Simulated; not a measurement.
**As (R-3m, 2 atoms in the cell): modes against biaxial strain in the (0001) plane, that of a and b**

Wanted: the shifts of the zone-centre modes of As (R-3m, 2 atoms in the cell) with strain.

Calculated with an electronic-structure code; DFT LDA, scalar-relativistic, plane waves, PAW; PAW set soft_1.

The database entry behind the starting cell differs from later determinations by our own check (old inner coordinate), so it need not match the best structure at ambient conditions.

### Step 1. The starting structure

It takes space group R-3m (No. 166, trigonal). Conventional cell: a = 3.762 Å, b = 3.762 Å, c = 10.542 Å, α = 90.00°, β = 90.00°, γ = 120.00°. Nearest to As lie 3 As at 2.51 Å.

### Step 2. Relaxation

Harmonic phonons are second derivatives at a point where the forces vanish, and they are wanted at zero stress, so atoms and cell are relaxed first.

input.yaml

```yaml
crystal:
  lattice:
    - [1.8807968987, 1.0858785957, 3.5140619945]
    - [-1.8807968987, 1.0858785957, 3.5140619945]
    - [0.0, -2.1717571915, 3.5140619945]
  atoms:
    - { symbol: As, position: [0.774, 0.774, 0.774] }
    - { symbol: As, position: [0.226, 0.226, 0.226] }
kpoints:
  mp_grid: { grid: [15, 15, 15] }
hamiltonian:
  xc: lda
  pseudopotentials: { kind: paw, paw: { folder: soft_1 }, xc_functional: pbe }
scf:
  occupations: { method: gaussian, width: 0.1 }
output:
  forces: true
  stress: true
  eigenvalues: true
  write_density: true
  write_potential: true
  elf: true
  volumetric_format: npy
relax:
  adjacent_minimum: "off"
  f_tol: 0.005
  max_steps: 80
  cell: { stress_tol: 0.05 }
```

Command:

```bash
dft run input.yaml --threads 4 --pin off --max-ram 10240MiB --backend cpu --events-out ev --progress --plain --runs-dir out
```

Numbers of over 12 decimals in the logs are rounded to 6 here.

Output:

```text
Engine: dft, aarch64-unknown-linux-gnu
Pseudopotentials: kind: paw
Pseudopotential: As, paw, valence charge 15, recommended cutoff 420 eV (normal), soft_1/As.paw
Functional definition: SPW92
  exchange = slater_x
  correlation = pw_c
Crystal: 2 atoms, lattice volume = 43.061 Å³
Basis set: ecut = 420 eV, 845 PW (Γ)
Bands: 19, of which v1, the nominal top of the filled ones, is band 15 counted from 1 (14 counted from 0)
Symmetry: 12 space group operations
Space group: R-3m (ITA 166), of the structure as read, at distance tolerance 3.5e-5 Å
k-points: 344 of 3375
Non-local potential: As, projectors of the file, l = 0: 2, l = 1: 2, l = 2: 3, l = 3: 1
PAW form: soft (Blöchl's): semilocal exchange-correlation on the pseudo side does not see the compensation charge
PAW frozen core: As, regenerated for the run's functional, and the local potential with it (the file was generated under x = pbe(κ = 0.804, μ = 0.219515), c = pbe(β = 0.066725))
PAW one-centre angular grid: As, 590 points (default); XC on 64 Gauss nodes
Initial density: superposition of atomic densities (chi_scale 0.1, normalization cell)
Initial wavefunctions: pseudopotential atomic-orbital guess
Functional: x = slater, c = lda
SCF iter   1: F=—  HF=-9547.369007 eV  |F-HF|=—  |Δ(HF+E_count)|=         —  Δρ=2.39e-2  dr2=1.73e-1  ethr=3.10e-3  ⟨swp⟩=5.2  Hψ=30681  notcnv=0
preconditioner: auto → Kerker (q_TF=auto, 2.569 Å⁻¹)  [metal: Δε(μ)=0.028 eV  Ē_g=10.281 eV  σ=0.100 eV  W_gap=0.16  n_scr=14 (ndim 8)  ℏωp=17.9 eV  f_vac=0.000  D(μ)=0.16/eV (n_scr^D=0)]
SCF iter   2: F=—  HF=-9547.343693 eV  |F-HF|=—  |Δ(HF+E_count)|=   2.53e-2  Δρ=1.50e-2  dr2=7.46e-2  ethr=5.75e-4  ⟨swp⟩=2.0  Hψ=10494  notcnv=0
SCF iter   3: F=—  HF=-9547.326339 eV  |F-HF|=—  |Δ(HF+E_count)|=   1.74e-2  Δρ=2.11e-3  dr2=2.44e-3  ethr=2.49e-4  ⟨swp⟩=3.0  Hψ=9641  notcnv=0
SCF iter   4: F=—  HF=-9547.325940 eV  |F-HF|=—  |Δ(HF+E_count)|=   3.99e-4  Δρ=8.76e-4  dr2=3.90e-4  ethr=8.12e-6  ⟨swp⟩=2.0  Hψ=11796  notcnv=0
SCF iter   5: F=—  HF=-9547.325686 eV  |F-HF|=—  |Δ(HF+E_count)|=   2.54e-4  Δρ=3.82e-4  dr2=6.02e-5  ethr=1.30e-6  ⟨swp⟩=2.0  Hψ=10145  notcnv=0
SCF iter   6: F=—  HF=-9547.325706 eV  |F-HF|=—  |Δ(HF+E_count)|=   1.96e-5  Δρ=8.77e-5  dr2=2.50e-6  ethr=2.01e-7  ⟨swp⟩=2.0  Hψ=11690  notcnv=0
SCF iter   7: F=—  HF=-9547.325704 eV  |F-HF|=—  |Δ(HF+E_count)|=   1.81e-6  Δρ=2.54e-5  dr2=1.31e-7  ethr=8.35e-9  ⟨swp⟩=2.0  Hψ=11700  notcnv=0
SCF iter   8: F=-9547.325704 eV  HF=-9547.325704 eV  |F-HF|=1.08e-9  |Δ(HF+E_count)|=   8.73e-8  Δρ=4.62e-6  dr2=1.03e-8  ethr=3.33e-10  ⟨swp⟩=8.6  Hψ=43757  notcnv=0
SCF 1 converged in 8 iterations: F = -9547.325704 eV  dr2 = 1.03e-8
  greatest PAW one-centre occupation: 0.999 electrons in one spin orbital (limit 2), on the As atom at site 1 (counted from 0), in its partial waves of l = 2
relax step   1: F+E_penalty+E_count = -9547.32570426 eV  Δ(F+E_penalty+E_count) = +0.000e0 eV  max|allowed force component| = 2.539e-1 eV/Å  Δτ_max = 0.0000 Å  P = -1.269 GPa  Ω = 43.061 Å³  (8 SCF iters, dr2 threshold 1.00e-7 eV, accepted)
Crystal: 2 atoms, lattice volume = 39.720 Å³
Basis set: ecut = 420 eV, 773 PW (Γ)
Initial density: handed on by an earlier stage of this run
Initial wavefunctions: those handed on with the density
iter 1 solved again at ethr=1.47e-5 eV; its pass at ethr=3.10e-3 eV (dr2=4.40e-3 eV) is discarded
SCF iter   1: F=—  HF=-9547.334219 eV  |F-HF|=—  |Δ(HF+E_count)|=         —  Δρ=4.97e-3  dr2=4.39e-3  ethr=1.47e-5  ⟨swp⟩=2.0  Hψ=41730  notcnv=0
preconditioner: auto → Kerker (q_TF=auto, 2.604 Å⁻¹)  [metal: Δε(μ)=0.019 eV  Ē_g=10.538 eV  σ=0.100 eV  W_gap=0.10  n_scr=14 (ndim 8)  ℏωp=18.6 eV  f_vac=0.000  D(μ)=0.25/eV (n_scr^D=0)]
SCF iter   2: F=—  HF=-9547.333574 eV  |F-HF|=—  |Δ(HF+E_count)|=   6.45e-4  Δρ=2.75e-3  dr2=1.54e-3  ethr=1.46e-5  ⟨swp⟩=1.0  Hψ=6538  notcnv=0
SCF iter   3: F=—  HF=-9547.333491 eV  |F-HF|=—  |Δ(HF+E_count)|=   8.27e-5  Δρ=5.85e-4  dr2=8.43e-5  ethr=5.14e-6  ⟨swp⟩=2.0  Hψ=11841  notcnv=0
SCF iter   4: F=—  HF=-9547.333494 eV  |F-HF|=—  |Δ(HF+E_count)|=   2.67e-6  Δρ=2.39e-4  dr2=1.57e-5  ethr=2.81e-7  ⟨swp⟩=3.0  Hψ=11779  notcnv=0
SCF iter   5: F=—  HF=-9547.333491 eV  |F-HF|=—  |Δ(HF+E_count)|=   3.11e-6  Δρ=1.00e-4  dr2=3.40e-6  ethr=5.23e-8  ⟨swp⟩=2.1  Hψ=11464  notcnv=0
SCF iter   6: F=—  HF=-9547.333491 eV  |F-HF|=—  |Δ(HF+E_count)|=   2.23e-7  Δρ=3.50e-5  dr2=7.16e-7  ethr=1.13e-8  ⟨swp⟩=2.0  Hψ=10881  notcnv=0
SCF iter   7: F=-9547.333491 eV  HF=-9547.333491 eV  |F-HF|=3.43e-9  |Δ(HF+E_count)|=   1.41e-7  Δρ=9.64e-6  dr2=3.78e-8  ethr=6.67e-10  ⟨swp⟩=9.0  Hψ=50895  notcnv=0
SCF 2 converged in 7 iterations: F = -9547.333491 eV  dr2 = 3.78e-8
relax step   2: F+E_penalty+E_count = -9547.33349056 eV  Δ(F+E_penalty+E_count) = -7.786e-3 eV  max|allowed force component| = 1.813e-1 eV/Å  Δτ_max = 0.0674 Å  P = +1.752 GPa  Ω = 39.720 Å³  energy of the carried Pulay correction = +7.639e-4 eV  (7 SCF iters, dr2 threshold 2.00e-7 eV, accepted)
Crystal: 2 atoms, lattice volume = 40.974 Å³
Basis set: ecut = 420 eV, 809 PW (Γ)
iter 1 solved again at ethr=1.87e-6 eV; its pass at ethr=3.10e-3 eV (dr2=5.61e-4 eV) is discarded
SCF iter   1: F=—  HF=-9547.349682 eV  |F-HF|=—  |Δ(HF+E_count)|=         —  Δρ=1.59e-3  dr2=6.12e-4  ethr=1.87e-6  ⟨swp⟩=2.0  Hψ=43407  notcnv=0
preconditioner: auto → Kerker (q_TF=auto, 2.590 Å⁻¹)  [metal: Δε(μ)=0.066 eV  Ē_g=10.399 eV  σ=0.100 eV  W_gap=0.34  n_scr=14 (ndim 8)  ℏωp=18.3 eV  f_vac=0.002  D(μ)=0.13/eV (n_scr^D=0)]
SCF iter   2: F=—  HF=-9547.349608 eV  |F-HF|=—  |Δ(HF+E_count)|=   7.41e-5  Δρ=9.36e-4  dr2=2.54e-4  ethr=1.87e-6  ⟨swp⟩=1.0  Hψ=6536  notcnv=0
SCF iter   3: F=—  HF=-9547.349591 eV  |F-HF|=—  |Δ(HF+E_count)|=   1.68e-5  Δρ=2.05e-4  dr2=1.38e-5  ethr=8.46e-7  ⟨swp⟩=2.9  Hψ=11469  notcnv=0
SCF iter   4: F=—  HF=-9547.349590 eV  |F-HF|=—  |Δ(HF+E_count)|=   8.07e-7  Δρ=8.93e-5  dr2=3.40e-6  ethr=4.61e-8  ⟨swp⟩=2.2  Hψ=11369  notcnv=0
SCF iter   5: F=—  HF=-9547.349590 eV  |F-HF|=—  |Δ(HF+E_count)|=   5.52e-7  Δρ=3.69e-5  dr2=3.55e-7  ethr=1.13e-8  ⟨swp⟩=2.0  Hψ=10657  notcnv=0
SCF iter   6: F=-9547.349590 eV  HF=-9547.349590 eV  |F-HF|=2.03e-9  |Δ(HF+E_count)|=   1.93e-8  Δρ=8.86e-6  dr2=3.41e-8  ethr=6.67e-10  ⟨swp⟩=10.0  Hψ=52066  notcnv=0
SCF 3 converged in 6 iterations: F = -9547.349590 eV  dr2 = 3.41e-8
relax step   3: F+E_penalty+E_count = -9547.34958960 eV  Δ(F+E_penalty+E_count) = -1.610e-2 eV  max|allowed force component| = 5.792e-2 eV/Å  Δτ_max = 0.0218 Å  P = -0.061 GPa  Ω = 40.974 Å³  energy of the carried Pulay correction = +4.701e-4 eV  (6 SCF iters, dr2 threshold 2.00e-7 eV, accepted)
[...]
relax step   4: F+E_penalty+E_count = -9547.35151354 eV  Δ(F+E_penalty+E_count) = -1.924e-3 eV  max|allowed force component| = 2.247e-2 eV/Å  Δτ_max = 0.0005 Å  P = -0.118 GPa  Ω = 40.874 Å³  energy of the carried Pulay correction = +4.931e-4 eV  (5 SCF iters, dr2 threshold 2.00e-7 eV, accepted)
[...]
relax step   5: F+E_penalty+E_count = -9547.35163870 eV  Δ(F+E_penalty+E_count) = -1.252e-4 eV  max|allowed force component| = 4.011e-3 eV/Å  Δτ_max = 0.0025 Å  P = +0.008 GPa  Ω = 40.757 Å³  energy of the carried Pulay correction = +5.202e-4 eV  (4 SCF iters, dr2 threshold 6.09e-8 eV, accepted)
Initial wavefunctions: pseudopotential atomic-orbital guess (no wavefunctions were taken with the density)
iter 1 solved again at ethr=3.07e-8 eV; its pass at ethr=3.10e-3 eV (dr2=9.22e-6 eV) is discarded
SCF iter   1: F=—  HF=-9547.351222 eV  |F-HF|=—  |Δ(HF+E_count)|=         —  Δρ=6.09e-5  dr2=3.53e-7  ethr=3.07e-8  ⟨swp⟩=2.7  Hψ=47205  notcnv=0
SCF iter   2: F=—  HF=-9547.351222 eV  |F-HF|=—  |Δ(HF+E_count)|=   1.21e-7  Δρ=3.61e-5  dr2=1.62e-7  ethr=1.18e-9  ⟨swp⟩=2.0  Hψ=10009  notcnv=0
SCF iter   3: F=—  HF=-9547.351222 eV  |F-HF|=—  |Δ(HF+E_count)|=   7.90e-9  Δρ=9.51e-6  dr2=1.73e-8  ethr=5.41e-10  ⟨swp⟩=1.0  Hψ=6536  notcnv=0
SCF iter   4: F=—  HF=-9547.351222 eV  |F-HF|=—  |Δ(HF+E_count)|=   1.00e-8  Δρ=2.17e-6  dr2=1.59e-9  ethr=5.77e-11  ⟨swp⟩=2.0  Hψ=10015  notcnv=0
SCF iter   5: F=—  HF=-9547.351222 eV  |F-HF|=—  |Δ(HF+E_count)|=  5.44e-10  Δρ=4.39e-7  dr2=1.38e-10  ethr=5.31e-12  ⟨swp⟩=2.0  Hψ=11698  notcnv=0
SCF iter   6: F=-9547.351222 eV  HF=-9547.351222 eV  |F-HF|=3.64e-12  |Δ(HF+E_count)|=    0.00e0  Δρ=1.41e-7  dr2=1.29e-11  ethr=1.00e-12  ⟨swp⟩=5.3  Hψ=28319  notcnv=0
SCF 6 converged in 6 iterations: F = -9547.351222 eV  dr2 = 1.29e-11
relax step   6: F+E_penalty+E_count = -9547.35122226 eV  Δ(F+E_penalty+E_count) = +4.164e-4 eV  max|allowed force component| = 4.177e-3 eV/Å  Δτ_max = 0.0000 Å  P = +0.003 GPa  Ω = 40.757 Å³  stress off target by 3.14e-3 GPa  SCF on the basis re-selected at this cell (its energy is not comparable with the rows above)  (6 SCF iters)
basis re-selected at this cell: Δ(F+E_penalty+E_count) = +4.164e-4 eV, ΔP = -0.006 GPa vs the last step (what re-selecting the basis moved, of the pressure what is left beyond the Pulay correction that the steps carried, after the strain that the cell walked since its last selection, with what the two solves' SCF thresholds leave and, on support functions, any second-order correction that the steps lacked; it is no measure of the basis error at this ecutwfc). The dense FFT grid was sized anew with the basis: this SCF ran on 27×27×27 points, the steps before it on 30×30×30, so part of this shift can come from that change (see relax.cell in the input reference). [rest of the remark cut]
SCF converged after 6 iterations
Free energy (F): -9547.351222 eV
Harris-Foulkes:  -9547.351222 eV  (|F-HF|=3.64e-12)
Internal energy: -9547.350641 eV  (E = F + TS)
E sigma→0 (E₀):  -9547.350931 eV
Entropy (-TS):   -0.000582 eV (-0.291 meV/atom)
Fermi energy:    10.720416 eV
--- Per-component energies (eV) ---
  E_band       = -471.562505
  E_kinetic    = 195.187272
  E_local      = -3747.545936  (includes V_loc(G=0)·N_el)
  E_nonlocal   = -778.518742
  E_hartree    = 2122.090258
  E_xc         = -140.674282
  E_vxc        = -148.207923  (∫ρ·V_xc dr)
  E_paw        = -3864.492102  (= ΣΔE_a)
  E_vpaw       = -236.657611  (= ΣTr[D̂ρ^β])
  E_aug_tail   = -0.000013  (compensation charges beyond the density's cutoff)
  E_ewald      = -3337.547554
  E_core_change = 4.150458  (= ΣΔE_core)
  E_smearing   = -0.000582  (= −TS)
  E_closure    = 0.000000  (closes the sum)
  Σ components = -9547.351222   (vs F -9547.351222, Δ=0.00e0)
--- Forces (eV/Å), atoms counted from 1 ---
  atom   1  As    -0.00000000     0.00000000    -0.00417705
  atom   2  As     0.00000000    -0.00000000     0.00417705
  max |Σ_I F_I| component: 2.31e-18 eV/Å
--- Stress (GPa, compression-positive) ---
        0.003136       0.000000      -0.000000
        0.000000       0.003136       0.000000
       -0.000000       0.000000       0.001463
  P = ⅓ Tr σ = 0.0026 GPa (0.026 kbar)
--- Band table (eV; the first three rows and the last of 344) ---
  k-point 0: bands = [... 11 lower, 5.1615, 8.3200, 8.6045, 8.6045, 12.8766, 13.8918, 13.8918, 17.2356]
  k-point 1: bands = [... 11 lower, 4.8866, 8.3438, 8.5751, 8.6680, 12.9269, 13.7434, 13.7866, 16.8810]
  k-point 2: bands = [... 11 lower, 4.1877, 8.3106, 8.4970, 8.8918, 12.8986, 13.3921, 13.4681, 16.4144]
  k-point 343: bands = [... 11 lower, 0.2183, 8.0710, 8.7779, 10.3530, 11.0782, 11.2950, 12.9540, 19.0001]
--- Relaxed structure (5 steps of the walk, 5 accepted, 1 SCFs on fresh bases) ---
  F+E_penalty+E_count = -9547.35122226 eV   max|allowed force component| = 4.177e-3 eV/Å   (the final SCF, on the basis selected at the relaxed cell)
  cell:  # Å, volume = 40.7570 Å³
    - [1.879923, 1.085374, 3.329135]
    - [-1.879923, 1.085374, 3.329135]
    - [0, -2.170749, 3.329135]
  atoms:
    - { symbol: As, position: [0.769485, 0.769485, 0.769485] }
    - { symbol: As, position: [0.230515, 0.230515, 0.230515] }
```

Wall time 28 s (4 threads of Arm Neoverse V1, shared host); peak memory 0.53 GiB.

The steps of the relaxation:

```tsv
step	energy less that of the first step (eV)	largest force component (eV/Å)	pressure (GPa)	volume (Å³)
1	0.0000	0.2539	-1.27	43.06
2	-0.0078	0.1813	1.75	39.72
3	-0.0239	0.0579	-0.06	40.97
4	-0.0258	0.0225	-0.12	40.87
5	-0.0259	0.0040	0.01	40.76
6*	-0.0255	0.0042	0.00	40.76
```

Relaxation steps marked * repeat the geometry before them on a plane-wave basis chosen anew for their cell, so energy and pressure can jump there.

Forces are held to the 12 operations that the run works with; a distortion that breaks them can't arise in this run.

```tsv
conventional cell, symmetrised	before	after	change
a (Å)	3.762	3.760	-0.0 %
b (Å)	3.762	3.760	-0.0 %
c (Å)	10.542	9.987	-5.3 %
volume (Å³/atom)	21.53	20.38	-5.4 %
```

The atoms that moved most (Å, as changes of fractional coordinates times the final cell):

```tsv
atom	dx	dy	dz	length
As1	0.000	0.000	-0.045	0.045
As2	0.000	0.000	0.045	0.045
```

Final coordinates:

```xyz
2
Lattice="1.8799 1.0854 3.3291 -1.8799 1.0854 3.3291 0.0000 -2.1707 3.3291" Properties=species:S:1:pos:R:3 pbc="T T T"
As    0.0000    0.0000    7.6852
As    0.0000    0.0000    2.3022
```

This step gave:

| Item | Value |
| --- | --- |
| pressure | 0.002578 GPa |
| volume per atom | 20.38 Å³ |
| gap on the k-mesh | 0 eV |

Valence density in the ac plane of the conventional cell at fractional y = 0.000, with atoms of As within 0.2 Å of it. It is the smooth field of the valence electrons, not physical close to the nuclei.

Ten steps, logarithmic in the rise over the least value, from '0' (0 e/Å³) to '9' (36 e/Å³), each cell a mean:
```
00000000000000
00000011100000
11000111110001
22111111111122
86311000011257
98421000001269
65210000001235
21110000000112
00000000000000
00000011100000
00000111110000
00000111110000
00000111110000
00000111100000
00000001000000
11000000000001
32110000000123
86311000001257
98421000001269
65211000011235
11111111111111
00000111100000
00000001000000
00000000000000
```
Columns run along a (3.8 Å), rows up along c (10.0 Å), edges of the conventional cell, whose origin can differ from the input's. Atoms in or near the plane, at fractional coordinates: As at (0.00, 0.77), As at (0.00, 0.23).

ELF in the ac plane of the conventional cell at fractional y = 0.000, with atoms of As within 0.2 Å of it. It is the smooth field of the valence electrons, not physical close to the nuclei.

Values, 24 rows by 14 columns, each cell a mean:
```
0.05 0.06 0.08 0.14 0.23 0.32 0.39 0.41 0.37 0.29 0.19 0.11 0.07 0.05
0.18 0.18 0.20 0.26 0.36 0.45 0.50 0.51 0.49 0.42 0.31 0.22 0.18 0.18
0.42 0.42 0.43 0.44 0.48 0.51 0.52 0.52 0.51 0.50 0.46 0.43 0.43 0.42
0.48 0.52 0.57 0.58 0.55 0.50 0.47 0.46 0.48 0.52 0.57 0.58 0.55 0.49
0.18 0.30 0.51 0.62 0.57 0.44 0.33 0.31 0.37 0.49 0.60 0.59 0.43 0.23
0.12 0.21 0.48 0.62 0.54 0.35 0.19 0.15 0.24 0.43 0.60 0.59 0.36 0.15
0.43 0.52 0.64 0.63 0.46 0.24 0.12 0.10 0.15 0.33 0.55 0.66 0.60 0.47
0.72 0.71 0.66 0.50 0.31 0.20 0.19 0.19 0.19 0.23 0.39 0.58 0.69 0.72
0.55 0.48 0.36 0.25 0.25 0.33 0.42 0.45 0.39 0.29 0.23 0.29 0.41 0.52
0.16 0.14 0.14 0.19 0.34 0.48 0.56 0.58 0.54 0.43 0.27 0.16 0.14 0.15
0.04 0.06 0.11 0.23 0.42 0.56 0.63 0.65 0.61 0.51 0.34 0.17 0.08 0.05
0.03 0.05 0.12 0.26 0.45 0.60 0.68 0.70 0.66 0.55 0.37 0.19 0.09 0.04
0.03 0.05 0.11 0.25 0.44 0.59 0.67 0.68 0.64 0.54 0.36 0.18 0.08 0.04
0.06 0.07 0.11 0.22 0.39 0.53 0.61 0.62 0.58 0.48 0.32 0.16 0.09 0.06
0.29 0.25 0.20 0.20 0.30 0.43 0.52 0.54 0.49 0.38 0.24 0.19 0.22 0.27
0.68 0.62 0.50 0.34 0.25 0.26 0.32 0.35 0.30 0.25 0.27 0.41 0.56 0.65
0.66 0.68 0.69 0.59 0.37 0.20 0.13 0.13 0.15 0.26 0.47 0.64 0.69 0.67
0.26 0.37 0.57 0.63 0.50 0.28 0.13 0.10 0.18 0.37 0.58 0.63 0.49 0.30
0.11 0.20 0.47 0.62 0.55 0.39 0.24 0.21 0.29 0.46 0.60 0.58 0.35 0.14
0.30 0.41 0.55 0.61 0.57 0.47 0.39 0.38 0.42 0.51 0.60 0.60 0.50 0.35
0.50 0.51 0.53 0.54 0.52 0.51 0.50 0.49 0.50 0.52 0.53 0.53 0.52 0.50
0.33 0.33 0.33 0.37 0.44 0.49 0.52 0.53 0.51 0.47 0.41 0.35 0.33 0.33
0.10 0.11 0.13 0.20 0.31 0.41 0.47 0.48 0.45 0.37 0.26 0.16 0.12 0.11
0.03 0.04 0.06 0.11 0.20 0.29 0.35 0.36 0.33 0.25 0.16 0.09 0.05 0.04
```
Columns run along a (3.8 Å), rows up along c (10.0 Å), edges of the conventional cell, whose origin can differ from the input's. Atoms in or near the plane, at fractional coordinates: As at (0.00, 0.77), As at (0.00, 0.23).

Electrostatic potential energy in the ac plane of the conventional cell at fractional y = 0.000, with atoms of As within 0.2 Å of it. With pseudopotentials it is smooth inside the atoms' cores, unlike the true potential.

Ten even steps from '0' (-7 eV) to '9' (15 eV), each cell a mean:
```
99988877788999
88887766678888
56777655677766
00257766776410
96016788874038
99305888873069
63027889885015
12478888887631
78888877888888
99887766678889
99887655678899
99887665678899
99887665678899
99887655678899
88888777778888
66788888888876
10157888887310
96116888874038
99205788873059
52026777775004
12467766677631
77887655677887
99888776778899
99998877888999
```
Columns run along a (3.8 Å; values clipped at the 3rd and 97th percentile), rows up along c (10.0 Å), edges of the conventional cell, whose origin can differ from the input's. Atoms in or near the plane, at fractional coordinates: As at (0.00, 0.77), As at (0.00, 0.23).

In this step the volume went from 21.53 to 20.38 Å³/atom.

[end of part 1 of 3]

[Logs are printed without paths, hosts, clocks, repeated set-up lines and the standing remarks that a program may print on its own settings, such as how far it seeks lower states.]

[Hosts, paths, dates, database ids (printed as entryN), source tags and the programs' standing remarks are cut or masked in the printed files.]
